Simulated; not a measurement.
# The 2H-MoSSe bilayer (2H stacking) between two gates

How do the bands of the 2H-MoSSe bilayer (2H stacking) follow a displacement field between two gates?

Program: an electronic-structure code. Level of theory: plane-wave DFT, PBE-D3(BJ), built-in PAW, in the first sound run; inputs show where later runs differ. Results are calculated unless marked as measured.

**1. Set-up**

The cell holds 6 atoms: 2 Se, 2 Mo and 2 S. Cell: a = 3.250 Å, b = 3.250 Å, c = 50.636 Å, α = 90.0°, β = 90.0°, γ = 120.0°. Regions: layer 1: 2H-MoSSe, 3 atoms (1 Se, 1 Mo and 1 S); layer 2: 2H-MoSSe, 3 atoms (1 Se, 1 Mo and 1 S). Vacuum lies along c.

**2. Relaxation**

The starting cell is a guess, so the in-plane lattice and the atoms are relaxed first, with the slab cut off from its images along the normal.

Input file input.yaml:

```yaml
crystal:
  lattice:
    - [3.25, 0.0, 0.0]
    - [-1.625, 2.8145825623, 0.0]
    - [0.0, 0.0, 50.6361427554]
  atoms:
    - { symbol: Se, position: [0.3333333333, 0.6666666667, 0.4028742888] }
    - { symbol: Mo, position: [0.0, 0.0, 0.4385884125] }
    - { symbol: S, position: [0.3333333333, 0.6666666667, 0.469883172] }
    - { symbol: Se, position: [0.0, 0.0, 0.530116828] }
    - { symbol: Mo, position: [0.3333333333, 0.6666666667, 0.5658309517] }
    - { symbol: S, position: [0.0, 0.0, 0.5971257112] }
  periodic: [true, true, false]
kpoints:
  mp_grid: { grid: [12, 12, 1] }
hamiltonian:
  xc: pbe
  dispersion: d3bj
scf:
  occupations: { method: fermi_dirac, width: 0.05 }
  convergence: { dr2_threshold: 1.0e-09 }
relax:
  f_tol: 0.004
  max_steps: 90
  cell: {}
output:
  write_potential: true
  write_density: true
  volumetric_format: npy
```

Command:

```
$ dft run input.yaml --threads 4 --pin off --max-ram 6144MiB --backend cpu --events-out ev --progress --plain --runs-dir out
```

Numbers of over 12 decimals in the logs are rounded to 6 here.

What it wrote:

```text
Warning: relax.cell: scf.convergence.dr2_threshold = 1e-9 eV is looser than the 1.5248839739e-10 eV advised for a relaxation that steers and ends on the stress (1e-10 eV for each atom of the cell: 6, times the square of relax.cell.stress_2d_tol = 0.05 N/m over 19.8 Å (the atoms' height at the walk's start and 5 Å past either face), 2.521e-2 GPa, over a crystal's default 0.05). What an SCF threshold leaves in a stress goes as its square root, and in the free energy as the threshold itself, and one threshold admits the most on a small cell: [figures from the program's tests cut] Set scf.convergence.dr2_threshold to 1.5248839739e-10 eV or tighter. [rest of the remark cut]
Engine: dft, x86_64-unknown-linux-gnu
Pseudopotentials: kind: paw
Pseudopotential: Se, paw, valence charge 16, recommended cutoff 420 eV (normal), Se.paw
Pseudopotential: Mo, paw, valence charge 14, recommended cutoff 420 eV (normal), Mo.paw
Pseudopotential: S, paw, valence charge 6, recommended cutoff 420 eV (normal), S.paw
Functional definition: PBE
  parameter kappa = 0.804
  parameter beta = 0.066725
  exchange = pbe_x(kappa = kappa, mu = beta*pi^2/3)
  correlation = pbe_c(beta = beta)
Crystal: 6 atoms, lattice volume = 463.189 Å³
Basis set: ecut = 420 eV, 9229 PW (Γ), exchange–correlation on 48×48×720 points (8 copies of the dense FFT grid, shifted against one another)
Bands: 44, of which v1, the nominal top of the filled ones, is band 36 counted from 1 (35 counted from 0)
Symmetry: 6 space group operations
Space group: P3m1 (ITA 156), of the structure as read, at distance tolerance 7.7e-5 Å
k-points: 19 of 144 (time reversal used)
Non-local potential: Se, projectors of the file, l = 0: 2, l = 1: 2, l = 2: 3, l = 3: 1
Non-local potential: Mo, projectors of the file, l = 0: 3, l = 1: 2, l = 2: 2, l = 3: 1
Non-local potential: S, projectors of the file, l = 0: 2, l = 1: 2, l = 2: 2
PAW form: soft (Blöchl's): semilocal exchange-correlation on the pseudo side does not see the compensation charge
PAW one-centre angular grid: Se, 590 points (default); XC on 64 Gauss nodes
PAW one-centre angular grid: Mo, 590 points (default); XC on 64 Gauss nodes
PAW one-centre angular grid: S, 110 points (default); XC on 64 Gauss nodes
Initial density: superposition of atomic densities (neutral atoms: chi_scale 0, normalization atom), corrected by the library's trained network
Initial wavefunctions: pseudopotential atomic-orbital guess
Functional: x = pbe(κ = 0.804, μ = 0.219515), c = pbe(β = 0.066725)
SCF iter   1: F=—  HF=-22660.998130 eV  |F-HF|=—  |Δ(HF+E_count)|=         —  Δρ=3.48e-3  dr2=2.96e-1  ethr=1.77e-3  ⟨swp⟩=15.9  Hψ=5121  notcnv=0
preconditioner: auto → Resta (q_TF=auto, 2.001 Å⁻¹)  ε∞=2.9  [insulator: Δε(μ)=0.872 eV  Ē_g=7.557 eV  σ=0.050 eV  W_gap=1.00  n_scr=32 (ndim 8)  ℏωp=10.4 eV  f_vac=0.733  D(μ)=0.00/eV (n_scr^D=0)  ε∞_Penn≈2.9  vacuum switching on, ρ_ref=4.1e-3 e/Å³]
SCF iter   2: F=—  HF=-22661.037426 eV  |F-HF|=—  |Δ(HF+E_count)|=   3.93e-2  Δρ=4.14e-3  dr2=7.53e-1  ethr=4.12e-4  ⟨swp⟩=4.2  Hψ=1717  notcnv=0  defer=32  recentre
SCF iter   3: F=—  HF=-22660.983114 eV  |F-HF|=—  |Δ(HF+E_count)|=   5.43e-2  Δρ=1.74e-3  dr2=2.17e-2  ethr=4.12e-4  ⟨swp⟩=3.6  Hψ=1424  notcnv=0  defer=28
SCF iter   4: F=—  HF=-22660.987002 eV  |F-HF|=—  |Δ(HF+E_count)|=   3.89e-3  Δρ=5.92e-4  dr2=7.88e-3  ethr=3.02e-5  ⟨swp⟩=3.3  Hψ=1741  notcnv=0  defer=24
SCF iter   5: F=—  HF=-22660.986514 eV  |F-HF|=—  |Δ(HF+E_count)|=   4.88e-4  Δρ=2.24e-4  dr2=7.32e-4  ethr=1.09e-5  ⟨swp⟩=2.7  Hψ=1139  notcnv=0  defer=24
SCF iter   6: F=—  HF=-22660.986537 eV  |F-HF|=—  |Δ(HF+E_count)|=   2.24e-5  Δρ=1.48e-4  dr2=1.56e-4  ethr=1.02e-6  ⟨swp⟩=3.3  Hψ=1453  notcnv=0  defer=24
SCF iter   7: F=—  HF=-22660.986551 eV  |F-HF|=—  |Δ(HF+E_count)|=   1.40e-5  Δρ=9.93e-5  dr2=1.66e-4  ethr=2.17e-7  ⟨swp⟩=2.9  Hψ=1636  notcnv=0  defer=24
SCF iter   8: F=—  HF=-22660.986544 eV  |F-HF|=—  |Δ(HF+E_count)|=   6.46e-6  Δρ=2.97e-5  dr2=1.25e-5  ethr=2.17e-7  ⟨swp⟩=2.1  Hψ=1013  notcnv=0  defer=24
SCF iter   9: F=—  HF=-22660.986580 eV  |F-HF|=—  |Δ(HF+E_count)|=   3.56e-5  Δρ=2.06e-5  dr2=5.80e-6  ethr=1.73e-8  ⟨swp⟩=3.0  Hψ=1624  notcnv=0  defer=24
SCF iter  10: F=—  HF=-22660.986447 eV  |F-HF|=—  |Δ(HF+E_count)|=   1.33e-4  Δρ=5.67e-6  dr2=2.85e-7  ethr=8.05e-9  ⟨swp⟩=2.9  Hψ=1217  notcnv=0  defer=24
SCF iter  11: F=—  HF=-22660.986447 eV  |F-HF|=—  |Δ(HF+E_count)|=   4.15e-9  Δρ=2.61e-6  dr2=3.14e-8  ethr=3.96e-10  ⟨swp⟩=3.3  Hψ=1710  notcnv=0  defer=24
SCF iter  12: F=—  HF=-22660.986447 eV  |F-HF|=—  |Δ(HF+E_count)|=   4.17e-8  Δρ=7.93e-7  dr2=1.21e-8  ethr=4.37e-11  ⟨swp⟩=3.0  Hψ=1798  notcnv=0  defer=24
SCF iter  13: F=—  HF=-22660.986447 eV  |F-HF|=—  |Δ(HF+E_count)|=   4.05e-9  Δρ=7.54e-7  dr2=2.71e-8  ethr=1.69e-11  ⟨swp⟩=3.1  Hψ=1310  notcnv=0  defer=24
SCF iter  14: F=—  HF=-22660.986447 eV  |F-HF|=—  |Δ(HF+E_count)|=   1.09e-9  Δρ=2.90e-7  dr2=2.36e-9  ethr=1.69e-11  ⟨swp⟩=2.7  Hψ=1093  notcnv=0  defer=24
SCF iter  15: F=-22660.986447 eV  HF=-22660.986447 eV  |F-HF|=1.38e-9  |Δ(HF+E_count)|=  1.53e-10  Δρ=1.56e-7  dr2=2.95e-10  ethr=1.39e-12  ⟨swp⟩=12.2  Hψ=6064  notcnv=0
SCF 1 converged in 15 iterations: F = -22660.986447 eV  dr2 = 2.95e-10
  greatest PAW one-centre occupation: 1.000 electrons in one spin orbital (limit 2), on the Se atom at site 3 (counted from 0), in its partial waves of l = 2
relax step   1: F+E_penalty+E_count = -22660.98644727 eV  Δ(F+E_penalty+E_count) = +0.000e0 eV  max|allowed force component| = 1.547e0 eV/Å  Δτ_max = 0.0000 Å  P = -8.341 N/m  Ω = 463.189 Å³  fix = [c, alpha, beta]  reactions: c -0.000 N/m  (15 SCF iters, accepted)
Crystal: 6 atoms, lattice volume = 457.114 Å³
Basis set: ecut = 420 eV, 9073 PW (Γ), exchange–correlation on 48×48×720 points (8 copies of the dense FFT grid, shifted against one another)
Initial density: handed on by an earlier stage of this run
Initial wavefunctions: those handed on with the density
iter 1 solved again at ethr=4.07e-4 eV; its pass at ethr=3.10e-3 eV (dr2=2.93e-1 eV) is discarded
SCF iter   1: F=—  HF=-22661.017092 eV  |F-HF|=—  |Δ(HF+E_count)|=         —  Δρ=6.58e-3  dr2=3.01e-1  ethr=4.07e-4  ⟨swp⟩=2.0  Hψ=5541  notcnv=0
preconditioner: auto → Resta (q_TF=auto, 2.005 Å⁻¹)  ε∞=2.6  [insulator: Δε(μ)=0.416 eV  Ē_g=8.129 eV  σ=0.050 eV  W_gap=0.97  n_scr=32 (ndim 8)  ℏωp=10.4 eV  f_vac=0.741  D(μ)=0.02/eV (n_scr^D=0)  ε∞_Penn≈2.6  vacuum switching on, ρ_ref=4.8e-3 e/Å³]
SCF iter   2: F=—  HF=-22660.997096 eV  |F-HF|=—  |Δ(HF+E_count)|=   2.00e-2  Δρ=4.44e-3  dr2=1.99e-1  ethr=4.07e-4  ⟨swp⟩=3.7  Hψ=1656  notcnv=0
[...]
SCF iter   8: F=—  HF=-22661.249670 eV  |F-HF|=—  |Δ(HF+E_count)|=   1.45e-5  Δρ=1.60e-5  dr2=3.87e-6  ethr=2.44e-7  ⟨swp⟩=2.5  Hψ=1102  notcnv=0  defer=24
SCF iter   9: F=—  HF=-22661.249529 eV  |F-HF|=—  |Δ(HF+E_count)|=   1.41e-4  Δρ=1.33e-5  dr2=2.50e-6  ethr=5.37e-9  ⟨swp⟩=3.5  Hψ=1629  notcnv=0  defer=24
SCF iter  10: F=—  HF=-22661.249528 eV  |F-HF|=—  |Δ(HF+E_count)|=   1.01e-7  Δρ=4.71e-6  dr2=2.14e-7  ethr=3.48e-9  ⟨swp⟩=2.8  Hψ=1188  notcnv=0  defer=24
SCF iter  11: F=—  HF=-22661.249529 eV  |F-HF|=—  |Δ(HF+E_count)|=   9.92e-8  Δρ=1.73e-6  dr2=2.14e-8  ethr=2.97e-10  ⟨swp⟩=3.6  Hψ=1726  notcnv=0  defer=24
SCF iter  12: F=—  HF=-22661.249529 eV  |F-HF|=—  |Δ(HF+E_count)|=   3.68e-8  Δρ=6.99e-7  dr2=5.26e-9  ethr=2.98e-11  ⟨swp⟩=2.8  Hψ=1337  notcnv=0  defer=24
SCF iter  13: F=—  HF=-22661.249529 eV  |F-HF|=—  |Δ(HF+E_count)|=   6.73e-9  Δρ=4.91e-7  dr2=6.64e-9  ethr=7.30e-12  ⟨swp⟩=3.1  Hψ=1346  notcnv=0  defer=24
SCF iter  14: F=-22661.249529 eV  HF=-22661.249529 eV  |F-HF|=1.23e-9  |Δ(HF+E_count)|=  6.22e-10  Δρ=1.07e-7  dr2=1.29e-10  ethr=1.39e-12  ⟨swp⟩=10.9  Hψ=6706  notcnv=0
SCF 3 converged in 14 iterations: F = -22661.249529 eV  dr2 = 1.29e-10
relax step   3: F+E_penalty+E_count = -22661.24952863 eV  Δ(F+E_penalty+E_count) = -2.631e-1 eV  max|allowed force component| = 3.183e-1 eV/Å  Δτ_max = 0.0943 Å  P = -1.485 N/m  Ω = 453.978 Å³  energy of the carried Pulay correction = +2.614e-4 eV  fix = [c, alpha, beta]  reactions: c -0.000 N/m  (14 SCF iters, accepted)
[...]
relax step   4: F+E_penalty+E_count = -22661.26505272 eV  Δ(F+E_penalty+E_count) = -1.552e-2 eV  max|allowed force component| = 4.464e-2 eV/Å  Δτ_max = 0.0965 Å  P = +0.170 N/m  Ω = 452.894 Å³  energy of the carried Pulay correction = +2.926e-4 eV  fix = [c, alpha, beta]  reactions: c +0.000 N/m  (12 SCF iters, accepted)
[...]
relax step   5: F+E_penalty+E_count = -22661.26524622 eV  Δ(F+E_penalty+E_count) = -1.935e-4 eV  max|allowed force component| = 9.871e-3 eV/Å  Δτ_max = 0.0085 Å  P = +0.056 N/m  Ω = 452.987 Å³  energy of the carried Pulay correction = +2.899e-4 eV  fix = [c, alpha, beta]  reactions: c +0.000 N/m  (10 SCF iters, accepted)
[...]
relax step   6: F+E_penalty+E_count = -22661.26525084 eV  Δ(F+E_penalty+E_count) = -4.612e-6 eV  max|allowed force component| = 2.087e-3 eV/Å  Δτ_max = 0.0012 Å  P = +0.017 N/m  Ω = 453.049 Å³  energy of the carried Pulay correction = +2.881e-4 eV  fix = [c, alpha, beta]  reactions: c +0.000 N/m  (8 SCF iters, accepted)
Initial wavefunctions: pseudopotential atomic-orbital guess (no wavefunctions were taken with the density)
iter 1 solved again at ethr=8.36e-8 eV; its pass at ethr=3.10e-3 eV (dr2=6.02e-5 eV) is discarded
SCF iter   1: F=—  HF=-22661.265134 eV  |F-HF|=—  |Δ(HF+E_count)|=         —  Δρ=1.48e-5  dr2=1.47e-7  ethr=8.36e-8  ⟨swp⟩=6.8  Hψ=9739  notcnv=0
preconditioner: auto → Resta (q_TF=auto, 2.008 Å⁻¹)  ε∞=2.7  [insulator: Δε(μ)=0.871 eV  Ē_g=7.963 eV  σ=0.050 eV  W_gap=1.00  n_scr=32 (ndim 8)  ℏωp=10.5 eV  f_vac=0.741  D(μ)=0.00/eV (n_scr^D=0)  ε∞_Penn≈2.7  vacuum switching on, ρ_ref=4.6e-3 e/Å³]
SCF iter   2: F=—  HF=-22661.264942 eV  |F-HF|=—  |Δ(HF+E_count)|=   1.92e-4  Δρ=7.44e-6  dr2=3.57e-8  ethr=2.04e-10  ⟨swp⟩=4.3  Hψ=2314  notcnv=0
SCF iter   3: F=—  HF=-22661.264942 eV  |F-HF|=—  |Δ(HF+E_count)|=   3.27e-8  Δρ=1.64e-6  dr2=1.50e-8  ethr=4.96e-11  ⟨swp⟩=2.8  Hψ=1657  notcnv=0
SCF iter   4: F=—  HF=-22661.264942 eV  |F-HF|=—  |Δ(HF+E_count)|=   1.59e-9  Δρ=8.97e-7  dr2=1.99e-8  ethr=2.08e-11  ⟨swp⟩=3.1  Hψ=1452  notcnv=0
SCF iter   5: F=—  HF=-22661.264942 eV  |F-HF|=—  |Δ(HF+E_count)|=  8.48e-10  Δρ=4.53e-7  dr2=3.36e-9  ethr=2.08e-11  ⟨swp⟩=1.8  Hψ=1021  notcnv=0
SCF iter   6: F=-22661.264942 eV  HF=-22661.264942 eV  |F-HF|=1.75e-10  |Δ(HF+E_count)|=  1.82e-11  Δρ=1.37e-7  dr2=2.60e-10  ethr=1.39e-12  ⟨swp⟩=13.2  Hψ=6929  notcnv=0
SCF 7 converged in 6 iterations: F = -22661.264942 eV  dr2 = 2.60e-10
relax step   7: F+E_penalty+E_count = -22661.26494235 eV  Δ(F+E_penalty+E_count) = +3.085e-4 eV  max|allowed force component| = 2.039e-3 eV/Å  Δτ_max = 0.0000 Å  P = +0.020 N/m  Ω = 453.049 Å³  fix = [c, alpha, beta]  reactions: c +0.000 N/m  stress off target by 1.99e-2 N/m on what of the cell is left free  SCF on the basis re-selected at this cell (its energy is not comparable with the rows above)  (6 SCF iters)
basis re-selected at this cell: Δ(F+E_penalty+E_count) = +3.085e-4 eV, ΔP = +0.003 N/m vs the last step (what re-selecting the basis moved, of the pressure what is left beyond the Pulay correction that the steps carried, after the strain that the cell walked since its last selection, with what the two solves' SCF thresholds leave and, on support functions, any second-order correction that the steps lacked; it is no m [...]
SCF converged after 6 iterations
Free energy (F): -22661.264942 eV
Harris-Foulkes:  -22661.264942 eV  (|F-HF|=1.75e-10)
Internal energy: -22661.264933 eV  (E = F + TS)
E sigma→0 (E₀):  -22661.264937 eV
Entropy (-TS):   -0.000010 eV (-0.002 meV/atom)
Fermi energy:    -4.750018 eV
--- Per-component energies (eV) ---
  E_band       = -2194.020176
  E_kinetic    = 1336.644500
  E_local      = -468541.757281  (includes V_loc(G=0)·N_el)
  E_nonlocal   = -848.866255
  E_hartree    = 233275.977893
  E_xc         = -771.858014
  E_vxc        = -832.346051  (∫ρ·V_xc dr)
  E_paw        = -11425.584020  (= ΣΔE_a)
  E_vpaw       = 140.348537  (= ΣTr[D̂ρ^β])
  E_aug_tail   = -0.001111  (compensation charges beyond the density's cutoff)
  E_ewald      = 224316.541147
  E_disp       = -2.361791  (pairwise vdW)
  E_smearing   = -0.000010  (= −TS)
  E_closure    = -0.000000  (closes the sum)
  Σ components = -22661.264942   (vs F -22661.264942, Δ=0.00e0)
--- Forces (eV/Å), atoms counted from 1 ---
  atom   1  Se     0.00000000    -0.00000000     0.00203999
  atom   2  Mo     0.00000000     0.00000000    -0.00140751
  atom   3  S      0.00000000    -0.00000000    -0.00089627
  atom   4  Se     0.00000000     0.00000000     0.00171391
  atom   5  Mo     0.00000000     0.00000000    -0.00050855
  atom   6  S      0.00000000     0.00000000    -0.00093696
  max |Σ_I F_I| component: 4.62e-6 eV/Å
--- 2D stress c σ (N/m, compression-positive) ---
        0.019944       0.000000      -0.000000
        0.000000       0.019944      -0.000000
       -0.000000      -0.000000       0.000000
  P = ½ c Tr σ = 0.0199 N/m
--- Band table (eV; the first three rows and the last of 19) ---
  k-point 0: bands = [... 32 lower, -6.4407, -6.4407, -5.7631, -5.1394, -3.0790, -3.0790, -2.7207, -2.7207, ... 4 higher]
  k-point 1: bands = [... 32 lower, -6.5799, -6.4628, -5.7312, -5.2625, -3.2323, -3.0846, -3.0099, -2.7699, ... 4 higher]
  k-point 2: bands = [... 32 lower, -6.8139, -6.5518, -5.9865, -5.5850, -3.7703, -3.3210, -3.2511, -2.8890, ... 4 higher]
  k-point 18: bands = [... 32 lower, -7.9267, -7.4348, -5.9527, -5.3106, -4.2623, -3.6183, -3.2697, -2.5702, ... 4 higher]
  the weakly bound empty levels are not read free of the cell's end (no_gap_told)
--- Relaxed structure (6 steps of the walk, 5 accepted, 1 SCFs on fresh bases) ---
  F+E_penalty+E_count = -22661.26494235 eV   max|allowed force component| = 2.039e-3 eV/Å   (the final SCF, on the basis selected at the relaxed cell)
  cell:  # Å, volume = 453.0490 Å³
    - [3.214230, -2.6474964317649505e-18, 0]
    - [-1.607115, 2.783605, 0]
    - [0, 0, 50.6361427554]
  atoms:
    - { symbol: Se, position: [0.333333, 0.666667, 0.406769] }
    - { symbol: Mo, position: [-2.239664258611389e-18, -2.7755575615628914e-17, 0.440531] }
    - { symbol: S, position: [0.333333, 0.666667, 0.470802] }
    - { symbol: Se, position: [7.029271125742786e-19, -2.7755575615628914e-17, 0.529507] }
    - { symbol: Mo, position: [0.333333, 0.666667, 0.563258] }
    - { symbol: S, position: [4.12005253584566e-18, -2.7755575615628914e-17, 0.593553] }
```

The job ended after 42 s (4 threads of Intel Xeon 6975P-C (Granite Rapids), shared host; peak memory 1.1 GiB; 2.7 min of CPU time).

Relaxation path:

| step | energy less that of the first step (eV) | largest force component (eV/Å) | volume (Å³) |
| --- | --- | --- | --- |
| 1 | 0.0000 | 1.5474 | 463.19 |
| 2 | 0.0174 | 2.2712 | 457.11 |
| 3 | -0.2631 | 0.3183 | 453.98 |
| 4 | -0.2786 | 0.0446 | 452.89 |
| 5 | -0.2788 | 0.0099 | 452.99 |
| 6 | -0.2788 | 0.0021 | 453.05 |
| 7* | -0.2785 | 0.0020 | 453.05 |

Relaxation steps marked * repeat the geometry before them on a plane-wave basis chosen anew for their cell, so energy and pressure can jump there. Relaxation step 2 was tried and not accepted.

Forces are held to the 6 operations that the run works with; a distortion that breaks them can't arise in this run.

| cell as run | before | after | change |
| --- | --- | --- | --- |
| a (Å) | 3.250 | 3.214 | -1.1 % |
| b (Å) | 3.250 | 3.214 | -1.1 % |

The atoms that moved most (Å, along periodic axes as changes of fractional coordinates times the final cell, across vacuum about the mean position):

| atom | dx | dy | dz | length |
| --- | --- | --- | --- | --- |
| Se1 | 0.000 | 0.000 | 0.197 | 0.197 |
| S6 | 0.000 | 0.000 | -0.181 | 0.181 |
| Mo5 | 0.000 | 0.000 | -0.130 | 0.130 |
| Mo2 | 0.000 | 0.000 | 0.098 | 0.098 |
| S3 | 0.000 | 0.000 | 0.047 | 0.047 |
| Se4 | 0.000 | 0.000 | -0.031 | 0.031 |

Final coordinates:

```xyz
6
Lattice="3.2142 0.0000 0.0000 -1.6071 2.7836 0.0000 0.0000 0.0000 50.6361" Properties=species:S:1:pos:R:3
Se    0.0000    1.8557   20.5972
Mo    0.0000    0.0000   22.3068
S     0.0000    1.8557   23.8396
Se    0.0000    0.0000   26.8122
Mo    0.0000    1.8557   28.5212
S     0.0000    0.0000   30.0552
```

The lattice constant a goes from 3.250 to 3.214 Å.

(Continued in part 2 of 3.)

[Logs are printed without paths, hosts, clocks, repeated set-up lines and the standing remarks that a program may print on its own settings, such as how far it seeks lower states.]

[Hosts, paths, dates, database ids (printed as entryN), source tags and the programs' standing remarks are cut or masked in the printed files.]

[Maps of the electrostatic potential energy from the program leave out the sawtooth potential of an applied field or a dipole correction, so their vacuum need not be flat; planar profiles and work functions include it.]
